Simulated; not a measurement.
# What CaTiO3 (model cell, started as cubic perovskite with Ti in the octahedra) distorts into

Which phase does CaTiO3 (model cell, started as cubic perovskite with Ti in the octahedra) fall into along its unstable mode, and how much energy does it gain?

Main program and level: unnamed code; DFT LDA, scalar-relativistic, plane waves, PAW; PAW set soft_1.

Report form: the programs' logs are mostly left out.

## Step 1: Starting point

It takes space group Pm-3m (No. 221, cubic). The conventional cell has a = 3.804 Å, b = 3.804 Å, c = 3.804 Å, α = 90.00°, β = 90.00°, γ = 90.00°. Nearest to Ca lie 12 O at 2.69 Å. Nearest to Ti lie 6 O at 1.90 Å. Nearest to O lie 2 Ti at 1.90 Å and 4 Ca at 2.69 Å. Farther neighbours and most contacts between anions are not listed.

## Step 2: Response at finite wavevector

The cell comes from relaxations at this level that are not shown. Stability and thermal properties need the whole zone. Linear response on a 4×4×4 q mesh gives force constants as far as a supercell of that size would, and the tensors from the zone-centre run are typed in so that the long-range dipole term is interpolated apart.

input.yaml reads:

```yaml
crystal:
  lattice:
    - [3.8043919271, 0.0, 0.0]
    - [0.0, 3.8043919271, 0.0]
    - [0.0, 0.0, 3.8043919271]
  atoms:
    - { symbol: Ca, position: [0.0, 0.0, 0.0] }
    - { symbol: Ti, position: [0.5, 0.5, 0.5] }
    - { symbol: O, position: [0.5, 0.5, 0.0] }
    - { symbol: O, position: [0.5, 0.0, 0.5] }
    - { symbol: O, position: [0.0, 0.5, 0.5] }
kpoints:
  mp_grid: { grid: [8, 8, 8] }
hamiltonian:
  xc: lda
  pseudopotentials: { kind: paw, paw: { folder: soft_1 }, xc_functional: pbe }
scf:
  occupations: { method: fixed }
output:
  eigenvalues: true
phonons:
  method: dfpt
  qmesh: [4, 4, 4]
  temperatures: { t_max: 1000, t_step: 50 }
  qpath:
    path:
      - [[0.0, 0.0, 0.0], [0.0, 0.5, 0.0], [0.5, 0.5, 0.0], [0.0, 0.0, 0.0], [0.5, 0.5, 0.5], [0.0, 0.5, 0.0]]
      - [[0.5, 0.5, 0.5], [0.5, 0.5, 0.0]]
    npoints: 10
  non_analytic_term:
    high_frequency_dielectric_tensor: [[6.2836, 0.0, 0.0], [0.0, 6.2836, 0.0], [0.0, 0.0, 6.2836]]
    born_effective_charges:
      - { species: Ca, tensor: [[2.5814, 0.0, 0.0], [0.0, 2.5814, 0.0], [0.0, 0.0, 2.5814]] }
      - { species: Ti, tensor: [[7.278, 0.0, 0.0], [0.0, 7.278, 0.0], [0.0, 0.0, 7.278]] }
      - { species: O, tensor: [[-2.0488, 0.0, 0.0], [0.0, -2.0488, 0.0], [0.0, 0.0, -5.7617]] }
      - { species: O, tensor: [[-2.0488, 0.0, 0.0], [0.0, -5.7617, 0.0], [0.0, 0.0, -2.0488]] }
      - { species: O, tensor: [[-5.7617, 0.0, 0.0], [0.0, -2.0488, 0.0], [0.0, 0.0, -2.0488]] }
    source: "zone-centre run at this cell"
```

Launch:

```bash
dft run input.yaml --threads 4 --pin off --max-ram 16384MiB --backend cpu --events-out ev --progress --plain --runs-dir out
```

Wall time 2.9 min (4 threads of AMD EPYC 9R45, shared host); peak memory 2 GiB.

This step gave:

```yaml
gap_on_the_k_mesh: 1.886 eV
volume_per_atom: 11.01 Å³
sum_rule_residual_before_enforcement: 1.63e-5 eV/Å²
lowest_frequency_on_the_path: -221.1 cm⁻¹
point_group: m-3m
highest_frequency_on_the_path_or_at_a_solved_wavevector: 918.3 cm⁻¹
highest_optical_mode_at_the_zone_centre_no_lo_to_term: 614.8 cm⁻¹
lowest_optical_zone_centre_mode: -146.8 cm⁻¹
lowest_mode_on_the_q_mesh_acoustic_modes_at_gamma_apart: -221.2 cm⁻¹
```

Frequencies (cm⁻¹) solved at each irreducible wavevector; negative means imaginary. Frequencies by wavevector, by row:

```csv
q in reciprocal lattice units,star,mode 1,mode 2,mode 3,mode 4,mode 13,mode 14,mode 15
0 0 0,1,-146.8,-146.8,-146.8,0,614.8,614.8,614.8
0 0 0.25,6,-100.5,-100.5,71,71,606.1,606.1,854.6
0 0 -0.5,3,39.1,39.1,73.2,73.2,595.9,595.9,838.6
0 0.25 0.25,12,-108.2,-48.6,23.1,102,597.1,622,875.3
0 0.25 -0.5,12,-117.2,45.9,60.5,60.6,586.8,614.8,870.4
0 -0.5 -0.5,3,-209.3,-28.1,-28.1,76.7,576.1,607,882.6
0.25 0.25 0.25,8,-96.1,-94.8,-94.8,72.6,610.3,610.3,894.8
0.25 0.25 -0.5,12,-137.8,-101.7,-81.9,67.7,597.5,604.7,895.4
0.25 -0.5 -0.5,6,-215.2,-124.4,-124.4,86.7,587.6,593.1,905.8
-0.5 -0.5 -0.5,1,-221.2,-221.2,-221.2,95.3,577.7,577.7,918.3
```

Interpolated from a 4×4×4 q mesh, with the LO-TO term (at Γ the limit along the path; where Γ stands inside the path, tables give the limit on arrival). Phonon branches along the path, in cm⁻¹:

```csv
point,branch 1,branch 2,branch 3,branch 4,branch 12,branch 13,branch 14,branch 15
Γ,-147,-147,0,0,430,615,615,859
halfway,-100,-100,71,71,478,606,606,855
X,39,39,73,73,539,596,596,839
halfway,-117,46,60,61,526,587,615,870
M,-209,-28,-28,77,506,576,607,883
halfway,-108,-49,23,102,475,597,622,875
Γ,-147,-147,0,0,430,615,615,859
halfway,-96,-95,-95,73,471,610,610,895
R,-221,-221,-221,95,458,578,578,918
halfway,-138,-102,-82,68,511,598,605,895
X,39,39,73,73,539,596,596,839
jump to R,-221,-221,-221,95,458,578,578,918
halfway,-215,-124,-124,87,488,588,593,906
M,-209,-28,-28,77,506,576,607,883
```

Symmetry leaves 10 wavevectors to solve. The lowest mode among them, the acoustic zeros apart, lies at q = (-0.5, -0.5, -0.5) and is imaginary, 221.2i cm⁻¹, so the energy falls along it.

## Step 3: The mode frozen in, largest atomic shift 0 Å

The mode followed lies at q = (-0.5, -0.5, -0.5) with frequency 221.1i cm⁻¹ and is 3-fold degenerate, the softest among the wavevectors solved. At small amplitude the distorted cell has space group no. 140 by a symmetry search on the positions. The undistorted cell that holds it gives the zero of energy on the same k mesh.

System of this step: CaTiO3 (model cell, started as cubic perovskite with Ti in the octahedra). Symmetry: Pm-3m, No. 221, cubic system. The conventional cell has a = 3.804 Å, b = 3.804 Å, c = 3.804 Å, α = 90.00°, β = 90.00°, γ = 90.00°. Nearest to Ca lie 12 O at 2.69 Å. Ti has 6 O at 1.90 Å nearest. Nearest to O lie 2 Ti at 1.90 Å and 4 Ca at 2.69 Å. Farther neighbours and most contacts between anions are not listed.

input.yaml reads:

```yaml
crystal:
  lattice:
    - [3.8043919271, 3.8043919271, 0.0]
    - [3.8043919271, 0.0, 3.8043919271]
    - [3.8043919271, 0.0, -3.8043919271]
  atoms:
    - { symbol: Ca, position: [0.0, 0.0, 0.0] }
    - { symbol: Ca, position: [0.0, 0.5, 0.5] }
    - { symbol: Ti, position: [0.5, 0.25, 0.75] }
    - { symbol: Ti, position: [0.5, 0.75, 0.25] }
    - { symbol: O, position: [0.5, 0.0, 0.0] }
    - { symbol: O, position: [0.5, 0.5, 0.5] }
    - { symbol: O, position: [0.0, 0.5, 0.0] }
    - { symbol: O, position: [0.0, 0.0, 0.5] }
    - { symbol: O, position: [0.5, 0.0, 0.5] }
    - { symbol: O, position: [0.5, 0.5, 0.0] }
kpoints:
  mp_grid: { grid: [8, 8, 8] }
hamiltonian:
  xc: lda
  pseudopotentials: { kind: paw, paw: { folder: soft_1 }, xc_functional: pbe }
scf:
  occupations: { method: gaussian, width: 0.02 }
output:
  forces: true
  stress: true
  eigenvalues: true
```

Elapsed: 1 s, on 4 threads; peak memory 0.56 GiB.

This step gave:

| Quantity | Value |
| --- | --- |
| pressure | -0.003631 GPa |
| energy from the undistorted cell | 0 meV/atom |

At this level the gap is 1.89 eV on the k-mesh of the self-consistent run, which can miss the band edges.

## Step 4: The mode frozen in, largest atomic shift 0.45 Å

The atoms are moved along the unstable eigenvector, the largest shift by 0.45 Å, with the cell fixed.

input.yaml, the sections that differ from step 3:

```yaml
crystal:
  lattice:
    - [3.8043919271, 3.8043919271, 0.0]
    - [3.8043919271, 0.0, 3.8043919271]
    - [3.8043919271, 0.0, -3.8043919271]
  atoms:
    - { symbol: Ca, position: [0.0, 0.0, 0.0] }
    - { symbol: Ca, position: [0.0, 0.5, 0.5] }
    - { symbol: Ti, position: [0.5, 0.25, 0.75] }
    - { symbol: Ti, position: [0.5, 0.75, 0.25] }
    - { symbol: O, position: [0.5, -0.0591421716, -0.0591421716] }
    - { symbol: O, position: [0.5, 0.5591421716, 0.5591421716] }
    - { symbol: O, position: [0.0, 0.5, 0.0] }
    - { symbol: O, position: [0.0, 0.0, 0.5] }
    - { symbol: O, position: [0.5, 0.0591421716, 0.4408578284] }
    - { symbol: O, position: [0.5, 0.4408578284, 0.0591421716] }
# kpoints, hamiltonian, scf, output: as in step 3
```

Run time: 1.8 s. Hardware: 4 threads; peak memory 0.63 GiB.

This step gave:

* pressure: -4.309 GPa
* gap on the k-mesh: 2.296 eV
* energy from the undistorted cell: -52.70 meV/atom

The energy, extrapolated to zero smearing, is -52.70 meV/atom against the undistorted cell.

The run ends at a pressure of -4.31 GPa, with forces up to 0.027 eV/Å.

## Step 5: Energy along the mode, all amplitudes (two of the runs are shown above)

An imaginary frequency means negative curvature, so the energy should fall and then rise again as anharmonic terms take over.

This step gave:

| Property | Result |
| --- | --- |
| depth at the lowest point sampled | 52.70 meV/atom |
| largest atomic shift at that point | 0.45 Å |

The energy from the parent by largest atomic shift:

```csv
largest atomic shift (Å),energy from the parent (meV/atom)
0.000,0
0.040,-0.916
0.080,-3.61
0.140,-10.6
0.220,-23.7
0.320,-41.3
0.450,-52.7
0.600,-22.8
```

Displacement at unit largest shift by atom:

```csv
atom,x (Å),y (Å),z (Å),size
Ca1,0.00,0.00,0.00,0.00
Ca2,0.00,0.00,0.00,0.00
Ti3,0.00,0.00,0.00,0.00
Ti4,0.00,0.00,0.00,0.00
O5,-1.00,0.00,0.00,1.00
O6,1.00,0.00,0.00,1.00
O7,0.00,0.00,0.00,0.00
O8,0.00,0.00,0.00,0.00
O9,0.00,0.00,1.00,1.00
O10,0.00,0.00,-1.00,1.00
```

The lowest of the steps tried is at 0.45 Å, 52.7 meV/atom below the parent; the bottom of the well need not coincide with a step.

## Step 6: Relaxing from the distorted cell

Starting from the lowest point found, all atoms and the cell are let go, so that strain and other modes of the same symmetry can join in.

Changes to input.yaml since step 4:

```diff
@@ -22,3 +22,3 @@
 scf:
-  occupations: { method: gaussian, width: 0.02 }
+  occupations: { method: fixed }
 output:
@@ -27 +27,6 @@
   eigenvalues: true
+relax:
+  adjacent_minimum: "off"
+  f_tol: 0.002
+  max_steps: 120
+  cell: { stress_tol: 0.03 }
```

The job ended after 14 s (4 threads; peak memory 0.68 GiB).

Relaxation path:

```csv
step,energy less that of the first step (eV),largest force component (eV/Å),pressure (GPa),volume (Å³)
1,0.0000,0.0271,-4.31,110.12
2,-0.0749,0.0298,-0.54,107.76
3,-0.0920,0.0190,0.34,107.07
4,-0.0920,0.0077,0.00,107.23
5,-0.0920,0.0033,0.03,107.23
6,-0.0920,0.0000,0.00,107.24
7*,-0.0846,0.0001,-0.12,107.24
8,-0.0849,0.0001,0.00,107.16
9*,-0.0847,0.0001,0.00,107.16
```

Relaxation steps marked * repeat the geometry before them on a plane-wave basis chosen anew for their cell, so energy and pressure can jump there.

The run keeps the 16 symmetry operations that it works with, so distortions that break them were not tested.

```csv
"conventional cell, symmetrised",before,after,change
a (Å),5.380,5.278,-1.9 %
b (Å),5.380,5.278,-1.9 %
c (Å),7.609,7.694,+1.1 %
volume (Å³/atom),11.01,10.72,-2.7 %
```

The atoms that moved most (Å, as changes of fractional coordinates times the final cell):

```csv
atom,dx,dy,dz,length
O6,0.029,0.000,0.000,0.029
O10,0.000,0.000,-0.029,0.029
O9,0.000,0.000,0.029,0.029
O5,-0.029,0.000,0.000,0.029
```

The relaxed structure:

```cif
data_structure
_symmetry_space_group_name_H-M 'P 1'
_symmetry_Int_Tables_number 1
_cell_length_a 5.3597
_cell_length_b 5.2780
_cell_length_c 5.2780
_cell_angle_alpha 90.000
_cell_angle_beta 60.503
_cell_angle_gamma 60.503
_cell_volume 107.16
loop_
_atom_site_label
_atom_site_type_symbol
_atom_site_fract_x
_atom_site_fract_y
_atom_site_fract_z
_atom_site_occupancy
Ca1 Ca 0.00000 0.00000 0.00000 1
Ca2 Ca 0.00000 0.50000 0.50000 1
Ti3 Ti 0.50000 0.25000 0.75000 1
Ti4 Ti 0.50000 0.75000 0.25000 1
O5 O 0.50000 0.93691 0.93691 1
O6 O 0.50000 0.56309 0.56309 1
O7 O 0.00000 0.50000 0.00000 1
O8 O 0.00000 0.00000 0.50000 1
O9 O 0.50000 0.06309 0.43691 1
O10 O 0.50000 0.43691 0.06309 1
```

Numbers from this step:

```yaml
pressure: 0.002163 GPa
gap_on_the_k_mesh: 2.384 eV
volume_per_atom: 10.72 Å³
```

The distorted start has space group I4/mcm; the relaxation ends in I4/mcm.

## Step 7: The new phase in its own primitive cell

The relaxed structure is symmetrised, reduced to its primitive cell and relaxed tightly, as its phonons need.

input.yaml, the sections that differ from step 6:

```yaml
crystal:
  lattice:
    - [-2.6390159771, 2.6390159771, 3.8468192548]
    - [2.6390159771, -2.6390159771, 3.8468192548]
    - [2.6390159771, 2.6390159771, -3.8468192548]
  atoms:
    - { symbol: Ca, position: [0.75, 0.25, 0.5] }
    - { symbol: Ca, position: [0.25, 0.75, 0.5] }
    - { symbol: Ti, position: [0.0, 0.0, 0.0] }
    - { symbol: Ti, position: [0.5, 0.5, 0.0] }
    - { symbol: O, position: [0.8130900095, 0.3130900095, 0.126180019] }
    - { symbol: O, position: [0.1869099905, 0.6869099905, 0.873819981] }
    - { symbol: O, position: [0.75, 0.75, 0.0] }
    - { symbol: O, position: [0.25, 0.25, 0.0] }
    - { symbol: O, position: [0.3130900095, 0.1869099905, 0.5] }
    - { symbol: O, position: [0.6869099905, 0.8130900095, 0.5] }
relax:
  adjacent_minimum: "off"
  f_tol: 0.001
  max_steps: 60
  cell: { stress_tol: 0.01 }
# kpoints, hamiltonian, scf, output: as in step 6
```

It took 3.5 s on 4 threads; peak memory 0.66 GiB; 13 s of CPU time.

Little changed from the start: no atom moved by 0.005 Å and no cell edge by 0.1 %.

Numbers from this step:

```yaml
pressure: 0.002175 GPa
direct_gap_on_mesh: 2.400 eV
```

The largest force component left is 0.086 meV/Å and the pressure is 0.002 GPa, within the tolerances set. The cell now holds 10.72 Å³/atom.

## Step 8: Modes of the new phase

A relaxed structure may still be a saddle point, so its zone-centre modes are computed. The response to a homogeneous field gives the Born charges and the dielectric tensor.

Changes to input.yaml since step 7:

```diff
@@ -24,9 +24,6 @@
 output:
-  forces: true
-  stress: true
   eigenvalues: true
-relax:
-  adjacent_minimum: "off"
-  f_tol: 0.001
-  max_steps: 60
-  cell: { stress_tol: 0.01 }
+phonons:
+  method: dfpt
+  dielectric: true
+  rigid_motions: translations
```

It took 2.9 min on 4 threads; peak memory 5.4 GiB; 11 min of CPU time.

This step gave:

* sum-rule residual before enforcement: 1.46e-4 eV/Å²
* miss of the charge sum rule: 0.006584 e
* estimated error of the dielectric tensor: 0.02112
* estimated error of the Born charges: 0.02479 e
* point group: 4/mmm
* highest optical mode at the zone centre (no LO-TO term): 852.5 cm⁻¹
* lowest optical zone-centre mode: -107.4 cm⁻¹
* mean high-frequency dielectric constant: 6.338
* largest Born charge (third of the trace): 7.035 e
* top of the zone-centre spectrum with the field: 852.5 cm⁻¹

Without the LO-TO term. Patterns of degenerate modes are one choice out of their space. The modes at Γ (shares of kinetic energy by element, %) (negative means imaginary):

```csv
mode,frequency (cm⁻¹),symmetry,Ca %,Ti %,O %
1,-107.4,Eg,13,0,87
2,-107.4,Eg,13,0,87
3,0.0,acoustic,29,35,35
4,0.0,acoustic,29,35,35
5,0.0,acoustic,29,35,35
6,69.1,Eu,21,14,65
7,69.1,Eu,21,14,65
8,163.3,A2u,0,53,47
9,191.6,Eu,43,54,4
10,191.6,Eu,43,54,4
11,200.4,Eg,86,0,14
12,200.4,Eg,86,0,14
13,222.4,B2g,100,0,0
14,243.9,A2u,70,12,18
15,261.6,Eu,7,2,92
16,261.6,Eu,7,2,92
17,300.2,B1u,0,0,100
18,315.6,A1g,0,0,100
19,442.5,A1u,0,100,0
20,445.0,Eu,0,95,5
21,445.0,Eu,0,95,5
22,446.5,Eg,1,0,99
23,446.5,Eg,1,0,99
24,466.8,B2g,0,0,100
25,542.0,A2g,0,0,100
26,542.1,Eu,0,0,99
27,542.1,Eu,0,0,99
28,553.9,B1g,0,0,100
29,582.5,A2u,0,0,99
30,852.5,A2g,0,0,100
```

Displacements in mode 2 (-107.4 cm⁻¹), the largest set to 1:
```
Ca1  0.29 -0.26  0.00
Ca2 -0.29  0.26  0.00
Ti3  0.00  0.00  0.00
Ti4  0.00  0.00  0.00
O5   0.00  0.00 -0.04
O6   0.00  0.00  0.04
O7  -0.92 -0.85  0.00
O8   0.92  0.85  0.00
O9   0.00  0.00 -1.00
O10  0.00  0.00  1.00
```

Displacements in mode 10 (191.6 cm⁻¹), the largest set to 1:
```
Ca1 -1.00  0.00  0.00
Ca2 -1.00  0.00  0.00
Ti3  0.97  0.34  0.00
Ti4  0.97 -0.33  0.00
O5  -0.27 -0.13  0.00
O6  -0.27 -0.13  0.00
O7   0.15  0.00  0.00
O8   0.15  0.00  0.00
O9  -0.27  0.13  0.00
O10 -0.27  0.13  0.00
```

Optical modes at the zone centre, without and with the macroscopic field of the longitudinal modes; each column is sorted by frequency, so a row need not hold one and the same mode. Modes with and without the field, by row:

```csv
rank among optical modes,no field (cm⁻¹),"q along (1, 0, 0) (cm⁻¹)","q along (0, 0, 1) (cm⁻¹)"
1,-107.4,-107.4,-107.4
2,-107.4,-107.4,-107.4
3,69.1,69.1,69.1
4,69.1,163.3,69.1
5,163.3,176.5,191.6
6,191.6,191.6,191.6
7,191.6,200.4,200.4
8,200.4,200.4,200.4
9,200.4,222.4,222.4
10,222.4,243.9,235.2
11,243.9,256.3,261.6
12,261.6,261.6,261.6
13,261.6,300.2,300.2
14,300.2,315.6,315.6
15,315.6,406.5,442.5
16,442.5,442.5,445
17,445,445,445
18,445,446.5,446.5
19,446.5,446.5,446.5
20,446.5,466.8,466.8
21,466.8,477.3,481
22,542,542,542
23,542.1,542.1,542.1
24,542.1,553.9,542.1
25,553.9,582.5,553.9
26,582.5,791.1,822.5
27,852.5,852.5,852.5
```

Born charge (rows field, columns displacement) (e), principal values of the symmetric part by kind of site:

```csv
atom,atoms with these values,low,middle,high,mean
Ca1,2,2.37,2.37,2.68,2.48
Ti3,2,7.00,7.00,7.11,7.04
O5,4,-5.50,-2.11,-1.94,-3.19
O7,2,-5.57,-1.93,-1.93,-3.14
```

In full for Ti3:

```
 7.00  0.83  0.00
-0.83  7.00  0.00
 0.00  0.00  7.11
```

High-frequency dielectric tensor:

```
6.32 0.00 0.00
0.00 6.32 0.00
0.00 0.00 6.37
```

Transverse modes; imaginary modes are left out. Lines of the infrared spectrum (strongest = 100):

```csv
position (cm⁻¹),lines merged,relative intensity
69,1,100
163,1,59
192,1,18
200,1,0.0
222,1,0.0
244,1,7.7
262,1,4.7
300,1,0.0
316,1,0.0
442,1,0.0
445,1,7.6
446,1,0.0
467,1,0.0
542,2,33
554,1,0.0
582,1,19
852,1,0.0
```

Before it was imposed, the acoustic sum rule was missed by 1.5e-4 eV/Å² and the charge sum rule by 0.0066 e. Small misses are needed for a sound result but don't prove that mesh and cutoff are converged. The lowest optical mode is imaginary, 107.4i cm⁻¹, so the energy falls along it.

## Step 9: Results

- unstable mode of the parent: q = (-0.5, -0.5, -0.5), 221i cm⁻¹
- depth at the lowest point sampled: 52.7 meV/atom
- largest atomic shift at that point: 0.45 Å
- space group reached (within 0.01 Å): I4/mcm
- energy gained over the parent (first relaxation, on the mesh of the frozen mode): 61.2 meV/atom
- volume per atom, phase reached: 10.7 Å³
- gap on the k-mesh, phase reached: 2.38 eV
- lowest optical zone-centre mode, phase reached: -107 cm⁻¹
- highest optical mode at the zone centre (no LO-TO term), phase reached: 852 cm⁻¹

In words: Along this mode the structure falls into I4/mcm, 61.2 meV/atom below the parent. At the parent's cell the well is 52.70 meV/atom deep on the steps tried, with its lowest point at a shift of 0.45 Å. Relaxing atoms and cell changes the gain by +8.47 meV/atom against the lowest step (energies at zero smearing). The new phase still has an imaginary mode at the zone centre of its cell, so it is a saddle point on the way to a lower structure. Of the 4 patterns followed to their end from this parent, this one ends 7.08 meV/atom above the lowest, Imma. Each path keeps the symmetry of its pattern, so a lower phase may lie along a pattern not tried. The PAW files were made for PBE and serve the other functionals too. The starting cell was built on a prototype and not taken from a measurement, so the phase need not exist.

[Logs are printed without paths, hosts, clocks, repeated set-up lines and the standing remarks that a program may print on its own settings, such as how far it seeks lower states.]

[Hosts, paths, dates, database ids (printed as entryN), source tags and the programs' standing remarks are cut or masked in the printed files.]
